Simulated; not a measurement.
**Vibrations of species on Si(100)-2x1 dimers**

Aim: bond lengths and vibrational modes of species bound on Si(100)-2x1 dimers.

Method: DFT PBE, scalar-relativistic, plane waves, PAW; PAW set soft_1.

## Step 1: The bulk crystal behind the slab

It takes space group Fd-3m (No. 227, cubic). Conventional cell: a = 5.450 Å, b = 5.450 Å, c = 5.450 Å, α = 90.00°, β = 90.00°, γ = 90.00°. Nearest to Si lie 4 Si at 2.36 Å.

As a file:

```cif
data_structure
_symmetry_space_group_name_H-M 'Fd-3m:1'
_symmetry_Int_Tables_number 227
_cell_length_a 5.4500
_cell_length_b 5.4500
_cell_length_c 5.4500
_cell_angle_alpha 90.000
_cell_angle_beta 90.000
_cell_angle_gamma 90.000
_cell_volume 161.88
loop_
_atom_site_label
_atom_site_type_symbol
_atom_site_symmetry_multiplicity
_atom_site_Wyckoff_symbol
_atom_site_fract_x
_atom_site_fract_y
_atom_site_fract_z
_atom_site_occupancy
Si1 Si 8 b 0.00000 0.00000 0.50000 1
```

## Step 2: Relaxation of the host

The host crystal is relaxed at the same level, and its volume sets the scale of the cells that follow.

File input.yaml:

```yaml
crystal:
  lattice:
    - [0.0, 2.725, 2.725]
    - [2.725, 0.0, 2.725]
    - [2.725, 2.725, 0.0]
  atoms:
    - { symbol: Si, position: [0.0, 0.0, 0.0] }
    - { symbol: Si, position: [0.25, 0.25, 0.25] }
kpoints:
  mp_grid: { grid: [10, 10, 10] }
hamiltonian:
  xc: pbe
  pseudopotentials: { kind: paw, paw: { folder: soft_1 } }
scf:
  occupations: { method: gaussian, width: 0.02 }
output:
  forces: true
  stress: true
  eigenvalues: true
relax:
  adjacent_minimum: "off"
  f_tol: 0.002
  max_steps: 60
  cell: { stress_tol: 0.02 }
```

Launch:

```bash
$ dft run input.yaml --threads 8 --pin off --max-ram 20480MiB --backend cpu --events-out ev --progress --plain --runs-dir out
```

Numbers of over 12 decimals in the logs are rounded to 6 here.

Log:

```text
The last accepted step is kept in <dir> (removed where the run ends without a failure and the disk answers)
Engine: dft, aarch64-unknown-linux-gnu
Pseudopotentials: kind: paw
Pseudopotential: Si, paw, valence charge 4, recommended cutoff 420 eV (normal), soft_1/Si.paw
Functional definition: PBE
  parameter kappa = 0.804
  parameter beta = 0.066725
  exchange = pbe_x(kappa = kappa, mu = beta*pi^2/3)
[...]
--- Relaxed structure (3 steps of the walk, 3 accepted, 1 SCFs on fresh bases) ---
  F+E_penalty+E_count = -1271.62301785 eV   max|allowed force component| = 7.517e-17 eV/Å   (the final SCF, on the basis selected at the relaxed cell)
  cell:  # Å, volume = 40.9115 Å³
    - [0, 2.734880, 2.734880]
    - [2.734880, 0, 2.734880]
    - [2.734880, 2.734880, 0]
  atoms:
    - { symbol: Si, position: [0, 0, 0] }
    - { symbol: Si, position: [0.25, 0.25, 0.25] }
[key lines of the parts left out:]
SCF converged after 4 iterations
Free energy (F): -1271.623018 eV
Fermi energy:    6.304617 eV
P = ⅓ Tr σ = 0.0045 GPa (0.045 kbar)
```

Run time: 1.6 s. Hardware: 8 threads of Arm Neoverse N1, shared host; peak memory 0.29 GiB; 8.6 s of CPU time.

Relaxation path:

```tsv
step	energy less that of the first step (eV)	largest force component (eV/Å)	pressure (GPa)	volume (Å³)
1	0.0000	0.0000	0.99	40.47
2	-0.0013	0.0000	0.24	40.81
3	-0.0014	0.0000	0.00	40.91
4*	-0.0014	0.0000	0.00	40.91
```

Relaxation steps marked * repeat the geometry before them on a plane-wave basis chosen anew for their cell, so energy and pressure can jump there.

The run keeps the 48 symmetry operations that it works with, so distortions that break them were not tested.

```tsv
conventional cell, symmetrised	before	after	change
a (Å)	5.450	5.470	+0.4 %
b (Å)	5.450	5.470	+0.4 %
c (Å)	5.450	5.470	+0.4 %
volume (Å³/atom)	20.23	20.46	+1.1 %
```

Final coordinates:

```xyz
2
Lattice="0.0000 2.7349 2.7349 2.7349 0.0000 2.7349 2.7349 2.7349 0.0000" Properties=species:S:1:pos:R:3 pbc="T T T"
Si    0.0000    0.0000    0.0000
Si    1.3674    1.3674    1.3674
```

Numbers from this step:

| Item | Value |
| --- | --- |
| pressure | 0.004525 GPa |
| gap on the k-mesh | 0.6174 eV |
| volume per atom | 20.46 Å³ |

The forces vanish by symmetry.

The cell grew by 1.1 % in volume.

## Step 3: Letting the atoms settle: Br on both atoms of the dimer

The slab carries Br on both atoms of the dimer. Its plane takes the lattice constant of the bulk relaxed at this level. The lowest layers and the H atoms that close the back face are held, and the other atoms relax. The program lengthens the typed cell of 26.2 Å along the normal to 46.0 Å, as its cut-off of the electrostatics needs, and moves no atom.

System of this step: Br on both atoms of the dimer on Si(100)-2x1 dimers. The cell holds 20 atoms: 14 Si, 4 H and 2 Br. Its edges and angles: a = 7.735 Å, b = 3.868 Å, c = 46.029 Å, α = 90.0°, β = 90.0°, γ = 90.0°. It derives from Si. Vacuum lies along c.

File input.yaml:

```yaml
crystal:
  lattice:
    - [7.7354058354, 0.0, 0.0]
    - [0.0, 3.8677029177, 0.0]
    - [0.0, 0.0, 26.1691015689]
  atoms:
    - { symbol: Si, position: [0.0, 0.0, 0.32078] }
    - { symbol: Si, position: [0.5, 0.0, 0.32078] }
    - { symbol: Si, position: [0.25, 0.0, 0.373034] }
    - { symbol: Si, position: [0.75, 0.0, 0.373034] }
    - { symbol: Si, position: [0.25, 0.5, 0.425288] }
    - { symbol: Si, position: [0.75, 0.5, 0.425288] }
    - { symbol: Si, position: [0.0, 0.5, 0.477542] }
    - { symbol: Si, position: [0.5, 0.5, 0.477542] }
    - { symbol: Si, position: [0.0, 0.0, 0.529796] }
    - { symbol: Si, position: [0.5, 0.0, 0.529796] }
    - { symbol: Si, position: [0.25, 0.0, 0.58205] }
    - { symbol: Si, position: [0.75, 0.0, 0.58205] }
    - { symbol: Si, position: [0.346175, 0.5, 0.628551] }
    - { symbol: Si, position: [0.653825, 0.5, 0.628551] }
    - { symbol: H, position: [0.0, 0.317043, 0.287637] }
    - { symbol: H, position: [0.0, 0.682957, 0.287637] }
    - { symbol: H, position: [0.5, 0.317043, 0.287637] }
    - { symbol: H, position: [0.5, 0.682957, 0.287637] }
    - { symbol: Br, position: [0.249056, 0.5, 0.712363] }
    - { symbol: Br, position: [0.750944, 0.5, 0.712363] }
  periodic: [true, true, false]
kpoints:
  mp_grid: { grid: [4, 8, 1] }
hamiltonian:
  xc: pbe
  pseudopotentials: { kind: paw, paw: { folder: soft_1 } }
scf:
  occupations: { method: gaussian, width: 0.03 }
output:
  forces: true
  eigenvalues: true
relax:
  adjacent_minimum: "off"
  f_tol: 0.003
  max_steps: 120
  constraints: [{ sites: [0, 1, 2, 3, 14, 15, 16, 17] }]
```

Log:

```text
Warning: crystal.periodic: the lattice vector that does not repeat stood 0.000° off the slab's normal, 26.169 Å along it as the deck builds it. The run solves the slab on a vector along the normal, 46.029 Å long, with every atom where it was (on the deck's vector they left 15.05 Å outside them, and the widest stretch free of ions among them is 2.19 Å). A fractional position that the run reports is one of the run's ce [...]
[...]
crystal.periodic: the lattice vector that does not repeat stood 0.000° off the slab's normal, 26.169 Å along it as the deck builds it. The run solves the slab on a vector along the normal, 46.029 Å long, with every atom where it was (on the deck's vector they left 15.05 Å outside them, and the widest stretch free of ions among them is 2.19 Å). A fractional position that the run reports is one of the run's cell, which [...]
[...]
Crystal: 20 atoms, lattice volume = 1377.119 Å³
Basis set: ecut = 420 eV, 26997 PW (Γ), exchange–correlation on 108×54×640 points (8 copies of the dense FFT grid, shifted against one another)
Bands: 57, of which v1, the nominal top of the filled ones, is band 37 counted from 1 (36 counted from 0)
Symmetry: 4 space group operations
[...]
k-points: 15 of 32
[...]
SCF iter   1: F=—  HF=-14534.081175 eV  |F-HF|=—  |Δ(HF+E_count)|=         —  Δρ=2.67e-2  dr2=9.18e0  ethr=3.10e-3  ⟨swp⟩=11.5  Hψ=6424  notcnv=0  defer=57
[...]
SCF iter  13: F=-14531.605346 eV  HF=-14531.605346 eV  |F-HF|=2.12e-8  |Δ(HF+E_count)|=   2.06e-8  Δρ=1.52e-6  dr2=6.72e-8  ethr=3.04e-10  ⟨swp⟩=25.0  Hψ=8021  notcnv=0
SCF 1 converged in 13 iterations: F = -14531.605346 eV  dr2 = 6.72e-8
[...]
relax step   1: F+E_penalty+E_count = -14531.60534597 eV  Δ(F+E_penalty+E_count) = +0.000e0 eV  max|allowed force component| = 1.076e0 eV/Å  Δτ_max = 0.0000 Å  (13 SCF iters, dr2 threshold 2.25e-7 eV, accepted)
[...]
SCF iter   6: F=-14531.819615 eV  HF=-14531.819626 eV  |F-HF|=1.17e-5  |Δ(HF+E_count)|=   3.38e-5  Δρ=6.65e-5  dr2=6.62e-5  ethr=9.77e-8  ⟨swp⟩=22.3  Hψ=7969  notcnv=0
SCF 2 converged in 6 iterations: F = -14531.819615 eV  dr2 = 6.62e-5
relax step   2: F+E_penalty+E_count = -14531.81961475 eV  Δ(F+E_penalty+E_count) = -2.143e-1 eV  max|allowed force component| = 1.124e-1 eV/Å  Δτ_max = 0.1287 Å  (6 SCF iters, dr2 threshold 7.23e-5 eV, accepted)
SCF iter   1: F=—  HF=-14531.825959 eV  |F-HF|=—  |Δ(HF+E_count)|=         —  Δρ=8.03e-4  dr2=9.15e-3  ethr=2.38e-4  ⟨swp⟩=3.9  Hψ=1871  notcnv=0  defer=203
[...]
SCF iter   7: F=-14531.824264 eV  HF=-14531.824264 eV  |F-HF|=1.70e-7  |Δ(HF+E_count)|=   5.28e-7  Δρ=5.10e-6  dr2=6.90e-7  ethr=1.07e-9  ⟨swp⟩=19.0  Hψ=7099  notcnv=0
SCF 3 converged in 7 iterations: F = -14531.824264 eV  dr2 = 6.90e-7
relax step   3: F+E_penalty+E_count = -14531.82426361 eV  Δ(F+E_penalty+E_count) = -4.649e-3 eV  max|allowed force component| = 2.542e-2 eV/Å  Δτ_max = 0.0539 Å  (7 SCF iters, dr2 threshold 7.90e-7 eV, accepted)
[...]
relax step   4: F+E_penalty+E_count = -14531.82456606 eV  Δ(F+E_penalty+E_count) = -3.024e-4 eV  max|allowed force component| = 7.461e-3 eV/Å  Δτ_max = 0.0084 Å  (7 SCF iters, dr2 threshold 4.04e-8 eV, accepted)
SCF iter   1: F=—  HF=-14531.824656 eV  |F-HF|=—  |Δ(HF+E_count)|=         —  Δρ=9.96e-6  dr2=1.71e-6  ethr=1.32e-8  ⟨swp⟩=2.2  Hψ=1697  notcnv=0
[...]
SCF iter   5: F=-14531.824572 eV  HF=-14531.824572 eV  |F-HF|=7.99e-10  |Δ(HF+E_count)|=   1.50e-8  Δρ=5.20e-7  dr2=5.99e-9  ethr=1.22e-11  ⟨swp⟩=10.4  Hψ=5403  notcnv=0
SCF 5 converged in 5 iterations: F = -14531.824572 eV  dr2 = 5.99e-9
relax step   5: F+E_penalty+E_count = -14531.82457186 eV  Δ(F+E_penalty+E_count) = -5.806e-6 eV  max|allowed force component| = 4.636e-4 eV/Å  Δτ_max = 0.0004 Å  (5 SCF iters, accepted)
SCF converged after 5 iterations
Free energy (F): -14531.824572 eV
[...]
Internal energy: -14531.824572 eV  (E = F + TS)
E sigma→0 (E₀):  -14531.824572 eV
Fermi energy:    -4.735167 eV
[...]
--- Forces (eV/Å), atoms counted from 1 ---
  atom   1  Si     0.00000000     0.00000000     0.09032114
  atom   2  Si     0.00000000     0.00000000     0.18240001
  atom   3  Si    -0.21024230     0.00000000    -0.15632510
  atom   4  Si     0.21024230     0.00000000    -0.15632510
  atom   5  Si     0.00000348     0.00000000     0.00015647
  atom   6  Si    -0.00000348     0.00000000     0.00015647
  atom   7  Si     0.00000000     0.00000000    -0.00002941
  atom   8  Si     0.00000000     0.00000000    -0.00033109
  atom   9  Si     0.00000000     0.00000000     0.00000064
  atom  10  Si     0.00000000     0.00000000     0.00000937
  atom  11  Si    -0.00010686     0.00000000     0.00000974
  atom  12  Si     0.00010686     0.00000000     0.00000974
  atom  13  Si     0.00046357     0.00000000     0.00040056
  atom  14  Si    -0.00046357     0.00000000     0.00040056
  atom  15  H      0.00000000    -0.58623075    -0.00013181
  atom  16  H      0.00000000     0.58623075    -0.00013181
  atom  17  H      0.00000000    -0.57832401     0.01998223
  atom  18  H      0.00000000     0.57832401     0.01998223
  atom  19  Br     0.00002062     0.00000000    -0.00027394
  atom  20  Br    -0.00002062     0.00000000    -0.00027394
  max |Σ_I F_I| component: 6.94e-6 eV/Å
--- Band table (eV; the first three rows and the last of 15) ---
  k-point 0: bands = [... 33 lower, -5.7800, -5.5412, -5.5058, -5.3567, -4.2181, -3.9621, -3.5507, -3.0732, ... 16 higher]
  k-point 1: bands = [... 33 lower, -6.0048, -5.9539, -5.6050, -5.5331, -3.7883, -3.2315, -3.0361, -2.5522, ... 16 higher]
  k-point 2: bands = [... 33 lower, -6.2822, -6.2360, -5.9148, -5.5689, -3.4098, -3.1464, -2.9781, -2.9327, ... 16 higher]
  k-point 14: bands = [... 33 lower, -7.0205, -6.7103, -6.6603, -6.3130, -3.4160, -3.3809, -3.3043, -3.0069, ... 16 higher]
  ° read free of the cell's end (the report's vacuum.weakly_bound_levels)
--- Relaxed structure (5 steps of the walk, 5 accepted, 0 SCFs on fresh bases) ---
  F+E_penalty+E_count = -14531.82457186 eV   max|allowed force component| = 4.636e-4 eV/Å
  cell:  # Å, volume = 1377.1190 Å³
    - [7.7354058354, 0.0, 0.0]
    - [0.0, 3.8677029177, 0.0]
    - [0.0, 0.0, 46.029396]
  atoms:
    - { symbol: Si, position: [0.0, 0.0, 0.182373] }
    - { symbol: Si, position: [0.5, 0.0, 0.182373] }
    - { symbol: Si, position: [0.25, 0.0, 0.212081] }
    - { symbol: Si, position: [0.75, 0.0, 0.212081] }
    - { symbol: Si, position: [0.246105, 0.5, 0.241695] }
    - { symbol: Si, position: [0.753895, 0.5, 0.241695] }
    - { symbol: Si, position: [0.0, 0.5, 0.273018] }
    - { symbol: Si, position: [0.5, 0.5, 0.269649] }
    - { symbol: Si, position: [0.0, 0.0, 0.303524] }
    - { symbol: Si, position: [0.5, 0.0, 0.298536] }
    - { symbol: Si, position: [0.262230, 0.0, 0.330834] }
    - { symbol: Si, position: [0.737770, 0.0, 0.330834] }
    - { symbol: Si, position: [0.343167, 0.5, 0.357184] }
    - { symbol: Si, position: [0.656833, 0.5, 0.357184] }
    - { symbol: H, position: [0.0, 0.317043, 0.163530] }
    - { symbol: H, position: [0.0, 0.682957, 0.163530] }
    - { symbol: H, position: [0.5, 0.317043, 0.163530] }
    - { symbol: H, position: [0.5, 0.682957, 0.163530] }
    - { symbol: Br, position: [0.249166, 0.5, 0.403174] }
    - { symbol: Br, position: [0.750834, 0.5, 0.403174] }
```

The job ended after 2.7 min (8 threads; peak memory 3.5 GiB).

Step by step:

```tsv
step	energy less that of the first step (eV)	largest force component (eV/Å)
1	0.0000	1.0758
2	-0.2143	0.1124
3	-0.2189	0.0254
4	-0.2192	0.0075
5	-0.2192	0.0005
```

The run keeps the 4 symmetry operations that it works with, so distortions that break them were not tested.

The atoms that moved most (Å):

```tsv
atom	dx	dy	dz	length
Si10	0.000	0.000	-0.123	0.123
Si9	0.000	0.000	0.107	0.107
Si12	-0.095	0.000	-0.004	0.095
Si11	0.095	0.000	-0.004	0.095
Si8	0.000	0.000	-0.085	0.085
Br19	0.001	0.000	-0.084	0.084
Br20	-0.001	0.000	-0.084	0.084
Si7	0.000	0.000	0.070	0.070
```

Numbers from this step:

- gap on the k-mesh: 1.034 eV

The largest force component left on a free atom is 0.46 meV/Å.

(Part 1 of 2 ends here.)

[Logs are printed without paths, hosts, clocks, repeated set-up lines and the standing remarks that a program may print on its own settings, such as how far it seeks lower states.]

[Hosts, paths, dates, database ids (printed as entryN), source tags and the programs' standing remarks are cut or masked in the printed files.]
